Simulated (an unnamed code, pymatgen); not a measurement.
## Powder pattern of LuSc3

Space group Pm-3m (no. 221), a = 4.6856 Å.

| site | atom | x | y | z |
| --- | --- | --- | --- | --- |
| 1a | Lu | 0 | 0 | 0 |
| 3c | Sc | 1/2 | 0 | 1/2 |

A made-up structure: cell and coordinates come from a PBE relaxation of a made-up starting structure.

Predict the lines for neutrons of λ = 2.0775 Å, 10° to 120° (lines of intensity 0.1 or more), with isotropic B of 0.74 Å² (Lu) and 0.91 Å² (Sc).

| 2θ (°) | d (Å) | I | hkl |
| --- | --- | --- | --- |
| 25.617 | 4.6856 | 2.9 | 100 |
| 36.543 | 3.3132 | 2.9 | 110 |
| 45.161 | 2.7052 | 100.0 | 111 |
| 52.639 | 2.3428 | 56.8 | 200 |
| 59.433 | 2.0955 | 2.4 | 210 |
| 65.780 | 1.9129 | 2.0 | 211 |
| 77.663 | 1.6566 | 60.3 | 220 |
| 83.375 | 1.5619 | 1.7 | 221, 300 |
| 89.022 | 1.4817 | 1.3 | 310 |
| 94.658 | 1.4128 | 94.9 | 311 |
| 100.341 | 1.3526 | 30.1 | 222 |
| 106.129 | 1.2996 | 1.1 | 320 |
| 112.092 | 1.2523 | 2.1 | 321 |

The strongest lines are 111 at 45.16°, 311 at 94.66° and 220 at 77.66°. Calculated with pymatgen: kinematic powder neutron diffraction, constant wavelength, bound coherent scattering lengths of natural elements, Lorentz factor 1/(sin² θ cos θ), nuclear scattering alone.

Intensity goes as |F|² × multiplicity × Lorentz factor, with F = Σ b exp(−B s²) × Σ exp 2πi(hx + ky + lz) over the elements, s = sin θ/λ (b in fm):

| hkl | s (Å⁻¹) | Lu: b·T × phase sum | Sc: b·T × phase sum | abs F | m | L | I |
| --- | --- | --- | --- | --- | --- | --- | --- |
| 111 | 0.185 | 7.03 × (1.00) | 11.91 × (3.00) | 42.8 | 8 | 7.3 | 100.0 |
| 320 | 0.385 | 6.46 × (1.00) | 10.74 × (-1.00) | 4.3 | 24 | 2.6 | 1.1 |
| 100 | 0.107 | 7.15 × (1.00) | 12.16 × (-1.00) | 5.0 | 6 | 20.9 | 2.9 |

For 111, |F| is 100 % of what all atoms in phase would give; for 320 it is 11 %.

Measured cost of the runs behind these results (LuSc3), all on 4 threads of Arm Neoverse V2, shared host:

| program | run | level | atoms | k-mesh | cutoff | wall time |
| --- | --- | --- | --- | --- | --- | --- |
| pymatgen | neutron powder pattern | – | – | – | – | 1.2 s |
| unnamed code | cell relaxation | PBE | 4 | 6×6×6 | 420 eV | 5.1 s |

[A formula made up here can match a known compound.]
